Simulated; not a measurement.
## PtSSe/PtSSe (1T multilayer): band gap by G0W0 on LDA

How far does one-shot GW move the LDA gap of PtSSe/PtSSe (1T multilayer)?

Method: LDA, then G0W0 on it, plane waves, PAW.

### Step 1. Set-up

The cell holds 6 atoms: 2 Pt, 2 S and 2 Se. Its edges and angles: a = 3.621 Å, b = 3.621 Å, c = 37.500 Å, α = 90.0°, β = 90.0°, γ = 120.0°. Regions: layer 1 (PtSSe), 3 atoms (1 Pt, 1 S and 1 Se); layer 2 (PtSSe), 3 atoms (1 Pt, 1 S and 1 Se). Vacuum lies along c.

The structure was relaxed with LDA. The runs that relaxed it are not among those shown. Spin-orbit coupling is left out unless a step names it. The Coulomb interaction is cut off across the vacuum.

### Step 2. Bands along the symmetry lines

The cheap functional maps the bands first; the places of the edges decide which points the dearer methods must see.

This step: DFT, LDA, plane waves, PAW; PAW set soft_1.

Input file input.yaml:

```yaml
crystal:
  lattice:
    - [3.6212747988, 0.0, 0.0]
    - [-1.8106373994, 3.1361159698, 0.0]
    - [0.0, 0.0, 37.5]
  atoms:
    - { symbol: Pt, position: [0.0, 0.0, 0.4401259127] }
    - { symbol: S, position: [0.3333333333, 0.6666666667, 0.4712004562] }
    - { symbol: Se, position: [0.6666666667, 0.3333333333, 0.4048897568] }
    - { symbol: Pt, position: [0.0, 0.0, 0.5635511415] }
    - { symbol: S, position: [0.3333333333, 0.6666666667, 0.5951102432] }
    - { symbol: Se, position: [0.6666666667, 0.3333333333, 0.5292651215] }
  periodic: [true, true, false]
kpoints:
  mp_grid: { grid: [6, 6, 1] }
  band_path:
    path:
      - [0, 0, 0]
      - [0.5, 0, 0]
      - [0.3333333333333, 0.3333333333333, 0]
      - [0, 0, 0]
    npoints: 10
hamiltonian:
  xc: lda
  pseudopotentials: { kind: paw, paw: { folder: soft_1 }, xc_functional: pbe }
scf:
  occupations: { method: fermi_dirac, width: 0.02 }
  n_extra_bands: 6
output:
  eigenvalues: true
  write_density: true
  write_potential: true
  elf: true
  volumetric_format: npy
```

The run is started by

```bash
$ dft run input.yaml --threads 4 --pin off --max-ram 17510MiB --backend cpu --events-out ev --progress --plain --runs-dir out
```

Numbers of over 12 decimals in the logs are rounded to 6 here.

The log of the run:

```text
scf.n_extra_bands = 6 over 40 filled bands (N_el = 80.0): the run solves 46 bands
Engine: dft, aarch64-unknown-linux-gnu
Pseudopotentials: kind: paw
Pseudopotential: Pt, paw, valence charge 18, recommended cutoff 420 eV (normal), soft_1/Pt.paw
Pseudopotential: S, paw, valence charge 6, recommended cutoff 420 eV (normal), soft_1/S.paw
Pseudopotential: Se, paw, valence charge 16, recommended cutoff 420 eV (normal), soft_1/Se.paw
Functional definition: SPW92
  exchange = slater_x
  correlation = pw_c
Crystal: 6 atoms, lattice volume = 425.878 Å³
Basis set: ecut = 420 eV, 8225 PW (Γ)
Bands: 46, of which v1, the nominal top of the filled ones, is band 40 counted from 1 (39 counted from 0)
Symmetry: 6 space group operations
Space group: P3m1 (ITA 156), of the structure as read, at distance tolerance 7.5e-5 Å
k-points: 7 of 36 (time reversal used)
Non-local potential: Pt, projectors of the file, l = 0: 3, l = 1: 2, l = 2: 2, l = 3: 1
Non-local potential: S, projectors of the file, l = 0: 2, l = 1: 2, l = 2: 1
Non-local potential: Se, projectors of the file, l = 0: 2, l = 1: 2, l = 2: 3, l = 3: 1
PAW form: soft (Blöchl's): semilocal exchange-correlation on the pseudo side does not see the compensation charge
PAW frozen core: Pt, regenerated for the run's functional, and the local potential with it (the file was generated under x = pbe(κ = 0.804, μ = 0.219515), c = pbe(β = 0.066725))
PAW frozen core: S, regenerated for the run's functional, and the local potential with it (the file was generated under x = pbe(κ = 0.804, μ = 0.219515), c = pbe(β = 0.066725))
PAW frozen core: Se, regenerated for the run's functional, and the local potential with it (the file was generated under x = pbe(κ = 0.804, μ = 0.219515), c = pbe(β = 0.066725))
PAW one-centre angular grid: Pt, 590 points (default); XC on 64 Gauss nodes
PAW one-centre angular grid: S, 110 points (default); XC on 64 Gauss nodes
PAW one-centre angular grid: Se, 590 points (default); XC on 64 Gauss nodes
Initial density: superposition of atomic densities (neutral atoms: chi_scale 0, normalization atom)
Initial wavefunctions: pseudopotential atomic-orbital guess
Functional: x = slater, c = lda
SCF iter   1: F=—  HF=-37002.617899 eV  |F-HF|=—  |Δ(HF+E_count)|=         —  Δρ=4.66e-2  dr2=1.10e1  ethr=3.10e-3  ⟨swp⟩=16.9  Hψ=2197  notcnv=0
preconditioner: auto → Resta (q_TF=auto, 2.065 Å⁻¹)  ε∞=2.9  [insulator: Δε(μ)=1.215 eV  Ē_g=8.559 eV  σ=0.020 eV  W_gap=1.00  n_scr=54 (ndim 8)  ℏωp=11.9 eV  f_vac=0.717  D(μ)=0.00/eV (n_scr^D=0)  ε∞_Penn≈2.9  vacuum switching on, ρ_ref=5.3e-3 e/Å³]
SCF iter   2: F=—  HF=-37001.350988 eV  |F-HF|=—  |Δ(HF+E_count)|=    1.27e0  Δρ=2.46e-2  dr2=9.59e0  ethr=3.10e-3  ⟨swp⟩=4.6  Hψ=915  notcnv=0  defer=14
preconditioner: auto → LDOS  [insulator: Δε(μ)=0.258 eV  Ē_g=8.632 eV  σ=0.020 eV  W_gap=0.51  n_scr=54 (ndim 8)  ℏωp=11.9 eV  f_vac=0.719  D(μ)=1.44/eV (n_scr^D=8)  ε∞_Penn≈2.9  β→1.0]
SCF iter   3: F=—  HF=-37000.430374 eV  |F-HF|=—  |Δ(HF+E_count)|=   9.21e-1  Δρ=5.85e-3  dr2=1.46e-1  ethr=3.10e-3  ⟨swp⟩=4.0  Hψ=681  notcnv=0  defer=10
SCF iter   4: F=—  HF=-37000.456629 eV  |F-HF|=—  |Δ(HF+E_count)|=   2.63e-2  Δρ=4.25e-3  dr2=4.24e-1  ethr=1.83e-4  ⟨swp⟩=4.6  Hψ=852  notcnv=0  defer=11
SCF iter   5: F=—  HF=-37000.426331 eV  |F-HF|=—  |Δ(HF+E_count)|=   3.03e-2  Δρ=1.61e-3  dr2=9.65e-2  ethr=1.83e-4  ⟨swp⟩=4.0  Hψ=629  notcnv=0  defer=12
SCF iter   6: F=—  HF=-37000.416077 eV  |F-HF|=—  |Δ(HF+E_count)|=   1.03e-2  Δρ=4.13e-4  dr2=3.53e-3  ethr=1.21e-4  ⟨swp⟩=3.3  Hψ=422  notcnv=0  defer=12
SCF iter   7: F=—  HF=-37000.416779 eV  |F-HF|=—  |Δ(HF+E_count)|=   7.02e-4  Δρ=2.45e-4  dr2=1.53e-3  ethr=4.41e-6  ⟨swp⟩=3.0  Hψ=694  notcnv=0  defer=12
SCF iter   8: F=—  HF=-37000.416669 eV  |F-HF|=—  |Δ(HF+E_count)|=   1.10e-4  Δρ=9.55e-5  dr2=3.41e-5  ethr=1.92e-6  ⟨swp⟩=2.3  Hψ=465  notcnv=0  defer=12
SCF iter   9: F=—  HF=-37000.416924 eV  |F-HF|=—  |Δ(HF+E_count)|=   2.55e-4  Δρ=3.81e-5  dr2=1.49e-5  ethr=4.26e-8  ⟨swp⟩=3.4  Hψ=746  notcnv=0  defer=12
SCF iter  10: F=—  HF=-37000.416924 eV  |F-HF|=—  |Δ(HF+E_count)|=   9.04e-8  Δρ=1.87e-5  dr2=5.08e-6  ethr=1.87e-8  ⟨swp⟩=3.1  Hψ=579  notcnv=0  defer=12
SCF iter  11: F=—  HF=-37000.416924 eV  |F-HF|=—  |Δ(HF+E_count)|=   1.17e-7  Δρ=8.47e-6  dr2=3.41e-7  ethr=6.35e-9  ⟨swp⟩=2.7  Hψ=498  notcnv=0  defer=12
SCF iter  12: F=-37000.416924 eV  HF=-37000.416924 eV  |F-HF|=4.81e-9  |Δ(HF+E_count)|=   1.13e-7  Δρ=2.30e-6  dr2=1.53e-8  ethr=1.25e-10  ⟨swp⟩=18.3  Hψ=1222  notcnv=0
SCF 1 converged in 12 iterations: F = -37000.416924 eV  dr2 = 1.53e-8
  greatest PAW one-centre occupation: 1.000 electrons in one spin orbital (limit 2), on the Se atom at site 5 (counted from 0), in its partial waves of l = 2
NSCF: frozen V_eff on 31 k-points
WARN: The output density's exchange-correlation potential varies sharply where the density is thin. Do not read a vacuum level from v_tot or v_xc, or from such a field of the output density. On a cell that repeats whose density bears no net charge and no dipole along the vacuum's axis use v_es (v_loc + v_h of the components); under efield.dipole_correction with no amplitude use v_es + v_field, which holds any externa [...]
SCF converged after 12 iterations
Free energy (F): -37000.416924 eV
Harris-Foulkes:  -37000.416924 eV  (|F-HF|=4.81e-9)
Internal energy: -37000.416924 eV  (E = F + TS)
E sigma→0 (E₀):  -37000.416924 eV
Entropy (-TS):   -0.000000 eV (-0.000 meV/atom)
Fermi energy:    -5.273000 eV
--- Per-component energies (eV) ---
  E_band       = -2698.734135
  E_kinetic    = 1629.303189
  E_local      = -339729.408265  (includes V_loc(G=0)·N_el)
  E_nonlocal   = -207.229451
  E_hartree    = 168779.017579
  E_xc         = -809.041143
  E_vxc        = -890.686198  (∫ρ·V_xc dr)
  E_paw        = -23659.665279  (= ΣΔE_a)
  E_vpaw       = -1058.752693  (= ΣTr[D̂ρ^β])
  E_aug_tail   = 0.001494  (compensation charges beyond the density's cutoff)
  E_ewald      = 156990.936021
  E_core_change = 5.668931  (= ΣΔE_core)
  E_smearing   = -0.000000  (= −TS)
  E_closure    = -0.000000  (closes the sum)
  Σ components = -37000.416924   (vs F -37000.416924, Δ=0.00e0)
--- Band table (eV; the first three rows and the last of 7) ---
  k-point 0: bands = [... 36 lower, -6.8343, -6.3079, -6.3079, -5.5160, -3.5453, -3.5453, -2.7860, -2.7860, ... 2 higher]
  k-point 1: bands = [... 36 lower, -6.8347, -6.2954, -6.1614, -5.6254, -4.3330, -3.9425, -3.9053, -3.0627, ... 2 higher]
  k-point 2: bands = [... 36 lower, -7.4080, -7.1582, -7.0110, -6.1701, -4.7148, -4.0254, -3.6493, -3.0592, ... 2 higher]
  k-point 6: bands = [... 36 lower, -7.6010, -7.4744, -7.1338, -6.7514, -5.0167, -4.4733, -3.6066, -3.2846, ... 2 higher]
```

Elapsed: 12 s, on 4 threads of Arm Neoverse V2, shared host; peak memory 0.93 GiB; 48 s of CPU time.

This step gave:

| Property | Result |
| --- | --- |
| filled bands | 40 |
| gap | 0.2410 eV |
| valence top at | k = (0.067, 0.067, 0.000) |
| conduction bottom at | K |
| least direct gap | 0.8451 eV |
| cell height | 37.5 Å |
| thickness between outer atoms | 7.133 Å |
| ionisation potential (top face) | 5.765 eV |
| electron affinity (top face) | 5.524 eV |

The gap is indirect, with the least direct gap 0.60 eV higher.

Electronic bands along the path, in eV, zero at the top of the highest nominally filled band:

```
  point  band 37  band 38  band 39  band 40  band 41  band 42  band 43  band 44
      Γ    -1.58    -1.05    -1.05    -0.26     1.71     1.71     2.47     2.47
halfway    -1.75    -1.31    -1.27    -0.68     0.35     1.20     1.49     2.12
      M    -3.07    -2.83    -2.56    -1.66     1.20     1.34     1.92     2.37
halfway    -2.72    -2.42    -1.79    -1.51     0.84     0.94     1.55     2.11
      K    -2.34    -2.22    -1.88    -1.49     0.24     0.78     1.65     1.97
halfway    -1.70    -1.58    -1.20    -0.71     0.55     0.87     1.24     1.96
      Γ    -1.58    -1.05    -1.05    -0.26     1.71     1.71     2.47     2.47
```

ELF in the ca plane at fractional y = 0.000, with atoms of Pt within 0.2 Å of it. It is the smooth field of the valence electrons, not physical close to the nuclei.

Values, 5 rows by 16 columns, each cell a mean:
```
0.00 0.00 0.00 0.00 0.00 0.01 0.06 0.26 0.51 0.44 0.14 0.09 0.35 0.54 0.34 0.08
0.00 0.00 0.00 0.00 0.01 0.08 0.39 0.51 0.31 0.37 0.32 0.28 0.45 0.29 0.45 0.39
0.00 0.00 0.00 0.00 0.01 0.16 0.59 0.63 0.28 0.43 0.45 0.39 0.53 0.22 0.58 0.60
0.00 0.00 0.00 0.00 0.00 0.05 0.27 0.42 0.35 0.35 0.25 0.21 0.39 0.34 0.37 0.27
0.00 0.00 0.00 0.00 0.00 0.00 0.04 0.26 0.56 0.49 0.14 0.08 0.39 0.57 0.38 0.07
```
Columns run along c (16.0 Å, from fractional 0.21 to 0.64 of the cell), rows up along a (3.6 Å). Atoms in or near the plane, at fractional coordinates: Pt at (0.44, 0.00), Pt at (0.56, 0.00).

Electrostatic potential energy in the ca plane at fractional y = 0.000, with atoms of Pt within 0.2 Å of it. With pseudopotentials it is smooth inside the atoms' cores, unlike the true potential.

Values in eV, 5 rows by 16 columns, each cell a mean:
```
 -1  -1  -1  -1  -1  -2 -12 -60 -27  -2  -2 -30 -58  -9   0   0
 -1  -1  -1  -1  -1  -3  -7 -12  -7  -3  -5  -8 -11  -5  -1   0
 -1  -1  -1  -1  -1  -5 -10  -5  -7  -5  -7  -8  -4  -7  -2   0
 -1  -1  -1  -1  -1  -3  -7 -22 -10  -3  -4 -11 -21  -5  -1   0
 -1  -1  -1  -1  -1  -1 -15 -66 -32  -2  -2 -36 -65 -11   0   0
```
Columns run along c (16.0 Å, from fractional 0.24 to 0.67 of the cell; values clipped at the 3rd and 97th percentile), rows up along a (3.6 Å). Atoms in or near the plane, at fractional coordinates: Pt at (0.44, 0.00), Pt at (0.56, 0.00).

### Step 3. The quasiparticle correction

G0W0 replaces the xc potential by the self-energy, built once from these orbitals. Only a window of levels is corrected, while the sums run over the empty bands that the input names. This step takes PAW set soft_1 files.

This step: G0W0 on LDA, plane waves, PAW; PAW set soft_1.

input.yaml, the sections that differ from step 2:

```yaml
kpoints:
  mp_grid: { grid: [6, 6, 1] }
scf:
  occupations: { method: fixed }
  convergence: { dr2_threshold: 1.0e-10 }
gw:
  n_empty_bands: 506
  ecut_chi: 65.0
  qp_bands: [v2, c2]
  qp_kpoints: band_edges
  screening: { model: contour_deformation }
# crystal, hamiltonian: as in step 2
# output: removed
```

The log of the run:

```text
[...]
Crystal: 6 atoms, lattice volume = 425.878 Å³
Basis set: ecut = 420 eV, 8225 PW (Γ)
Bands: 48, of which v1, the nominal top of the filled ones, is band 40 counted from 1 (39 counted from 0)
Symmetry: 6 space group operations
[...]
k-points: 7 of 36 (time reversal used)
[...]
SCF iter   1: F=—  HF=-37002.612493 eV  |F-HF|=—  |Δ(HF+E_count)|=         —  Δρ=4.64e-2  dr2=1.09e1  ethr=3.10e-3  ⟨swp⟩=7.3  Hψ=1555  notcnv=0  defer=41
[...]
SCF iter  18: F=-37000.416924 eV  HF=-37000.416924 eV  |F-HF|=6.40e-10  |Δ(HF+E_count)|=  2.47e-10  Δρ=1.09e-7  dr2=7.38e-11  ethr=1.00e-12  ⟨swp⟩=23.7  Hψ=2484  notcnv=0
SCF 1 converged in 18 iterations: F = -37000.416924 eV  dr2 = 7.38e-11
[...]
NSCF: frozen V_eff on 7 k-points
G₀W₀ screening: q 1/7
[... further progress lines ...]
SCF converged after 18 iterations
Free energy (F): -37000.416924 eV
[...]
Internal energy: -37000.416924 eV  (E = F + TS)
E sigma→0 (E₀):  -37000.416924 eV
Fermi energy:    -5.516035 eV
[...]
--- Band table (eV; the first three rows and the last of 7) ---
  k-point 0: bands = [... 36 lower, -6.8344, -6.3080, -6.3080, -5.5160, -3.5454, -3.5454, -2.7861, -2.7861, ... 4 higher]
  k-point 1: bands = [... 36 lower, -6.8347, -6.2955, -6.1614, -5.6254, -4.3330, -3.9426, -3.9053, -3.0627, ... 4 higher]
  k-point 2: bands = [... 36 lower, -7.4081, -7.1583, -7.0110, -6.1701, -4.7149, -4.0255, -3.6494, -3.0593, ... 4 higher]
  k-point 6: bands = [... 36 lower, -7.6011, -7.4745, -7.1339, -6.7514, -5.0167, -4.4734, -3.6066, -3.2846, ... 4 higher]
  ° read free of the cell's end (the report's vacuum.weakly_bound_levels)
--- G₀W₀: contour deformation, 8 samples at zero and on the imaginary axis and 2 off it, 36 q-points, 506 empty bands' worth ---
  eigenvalues of the whole cell's RPA ε∞ on this k-mesh (on a slab, of 1 + 4πα/V) = 1.2377, 6.3383, 6.3383; static W/v taken at q = 0 is 0.340969
  bands read: the sum over 546 bands ends inside a degenerate multiplet in 1 slot, whose members it reads at an even weight; the widest, k=0: bands 546 to 547 (counted from 1) at 1/2 each
  gw.qp_kpoints: band_edges: 6 of 7 stored k-points solved, in 1 pass; an edge of the gap read off the rows below is read off those points alone
    valence top: of the k-points left out ik 3 came nearest to being solved in a further pass, in band 40 (counted from 1, as in the quasiparticle table): it holds the edge there only if its correction is more favourable than any solved in that band by at least 1.380 eV; those differ by 0.156 eV
    conduction bottom: of the k-points left out ik 3 came nearest to being solved in a further pass, in band 41 (counted from 1, as in the quasiparticle table): it holds the edge there only if its correction is more favourable than any solved in that band by at least 0.915 eV; those differ by 0.053 eV
    ik  band        ε_KS         Σx   Σc(E_QP)       V_xc       Z   E_QP_lin       E_QP  E_QP is
     0    39     -6.3080   -18.1504     1.5311   -16.6973  0.7167    -6.2302    -6.2300  root
     0    40     -5.5160   -16.9465     0.6650   -16.4438  0.7247    -5.3544    -5.3538  root
     0    41     -3.5454   -17.0888    -2.8323   -20.6334  0.7040    -2.8144    -2.8330  root
     0    42     -3.5454   -17.0888    -2.8323   -20.6334  0.7040    -2.8144    -2.8330  root
     1    39     -6.1614   -20.2106     2.1816   -18.0527  0.7007    -6.1377    -6.1377  root
     1    40     -5.6254   -19.8812     1.1765   -18.8914  0.7244    -5.4395    -5.4386  root
     1    41     -4.3330   -16.7522    -2.5445   -19.9596  0.7220    -3.6504    -3.6702  root
     1    42     -3.9426   -16.4992    -2.8281   -20.0285  0.7102    -3.2198    -3.2413  root
     2    39     -7.0110   -22.0419     2.6023   -19.4926  0.7051    -6.9580    -6.9580  root
     2    40     -6.1701   -19.4331     1.7594   -17.7388  0.7111    -6.1052    -6.1051  root
     2    41     -4.7149   -17.4965    -2.6869   -20.8991  0.7222    -3.9752    -3.9992  root
     2    42     -4.0255   -16.5732    -2.9534   -20.2358  0.7068    -3.2957    -3.3163  root
     4    39     -6.4575   -21.9952     2.4748   -19.5785  0.7007    -6.3996    -6.3993  root
     4    40     -5.9714   -20.2427     1.7474   -18.6002  0.7172    -5.8668    -5.8665  root
     4    41     -4.7077   -16.6402    -2.7623   -20.1171  0.7241    -3.9699    -3.9931  root
     4    42     -4.3926   -16.4111    -2.8560   -19.9608  0.7193    -3.6761    -3.6990  root
     5    39     -7.0698   -23.1559     2.9845   -20.2107  0.6907    -7.0306    -7.0305  root
     5    40     -6.4579   -22.1133     2.4332   -19.7479  0.7080    -6.3903    -6.3900  root
     5    41     -4.6298   -17.1106    -2.8464   -20.6693  0.7198    -3.8935    -3.9176  root
     5    42     -4.1661   -16.8526    -3.1764   -20.7589  0.7071    -3.4116    -3.4362  root
     6    39     -7.1339   -24.3241     3.1262   -21.2572  0.7011    -7.0746    -7.0744  root
     6    40     -6.7514   -24.6133     3.3051   -21.3385  0.6881    -6.7212    -6.7211  root
     6    41     -5.0167   -16.9132    -2.8407   -20.4589  0.7228    -4.2910    -4.3118  root
     6    42     -4.4734   -17.3805    -2.9820   -21.1222  0.7192    -3.6846    -3.7136  root
```

Elapsed: 11 min, on 4 threads; peak memory 6.1 GiB.

Numbers from this step:

```
bands summed                                 : 546
plane waves in the screening matrix          : 535
q-points in the mesh                         : 36
G0W0 gap on the mesh                         : 1.042 eV
k of the valence top                         : 0, 0, 0
k of the conduction bottom                   : 0.3333, 0.3333, 0
starting gap on the mesh                     : 0.4993 eV
Z at the valence top                         : 0.7247
Z at the conduction bottom                   : 0.7228
least direct G0W0 gap on the computed points : 1.768 eV
```

The gap on the mesh goes from 0.50 eV to 1.04 eV, a correction of +0.54 eV. Between the two edge states, bare exchange in place of the xc potential would open the gap by 4.05 eV, and correlation takes back 3.51 eV. The start differs from the 0.24 eV found before because this mesh misses an edge.

Limits: finite bands, cutoff and mesh; coarse mesh for a sheet; no spin polarisation; d states lean on the start; no spin-orbit coupling. v1 is the top filled band, c1 the lowest empty one. The levels before and after the correction (eV, zero at the valence-band top of each column):

```
           conduction bottom  valence top
Kohn-Sham               0.50         0.00
     G0W0               1.04         0.00
```

```
                        level  occupation  energy (eV)
Kohn-Sham                Γ v2           2       -0.792
Kohn-Sham                Γ v1           2        0.000
Kohn-Sham             Γ c1-c2           0        1.971
Kohn-Sham  (0.333 0.333 0) v2           2       -1.618
Kohn-Sham  (0.333 0.333 0) v1           2       -1.235
Kohn-Sham  (0.333 0.333 0) c1           0        0.499
Kohn-Sham  (0.333 0.333 0) c2           0        1.043
     G0W0                Γ v2           2       -0.876
     G0W0                Γ v1           2        0.000
     G0W0             Γ c1-c2           0        2.521
     G0W0  (0.333 0.333 0) v2           2       -1.721
     G0W0  (0.333 0.333 0) v1           2       -1.367
     G0W0  (0.333 0.333 0) c1           0        1.042
     G0W0  (0.333 0.333 0) c2           0        1.640
```

How the two edges are built up, in eV (the quasiparticle level is the starting level plus Σx plus Σc less Vxc):

```
 run               edge  start      Σx     Σc     Vxc     Z     QP
G0W0        valence top  -5.52  -16.95   0.67  -16.44  0.72  -5.35
G0W0  conduction bottom  -5.02  -16.91  -2.84  -20.46  0.72  -4.31
```

(Continued in part 2 of 2.)

[Paths, hosts, dates, memory and timing lines, banners, echoed tables and standing remarks are left out of the program output.]

[Logs are printed without paths, hosts, clocks, repeated set-up lines and the standing remarks that a program may print on its own settings, such as how far it seeks lower states.]

[Runs of the session that timed out or met a known fault of the program may be left out.]

[Cells called generated may have been cut or substituted from an entry of the Crystallography Open Database or the Materials Project.]

[Hosts, paths, dates, database ids (printed as entryN), source tags and the programs' standing remarks are cut or masked in the printed files.]
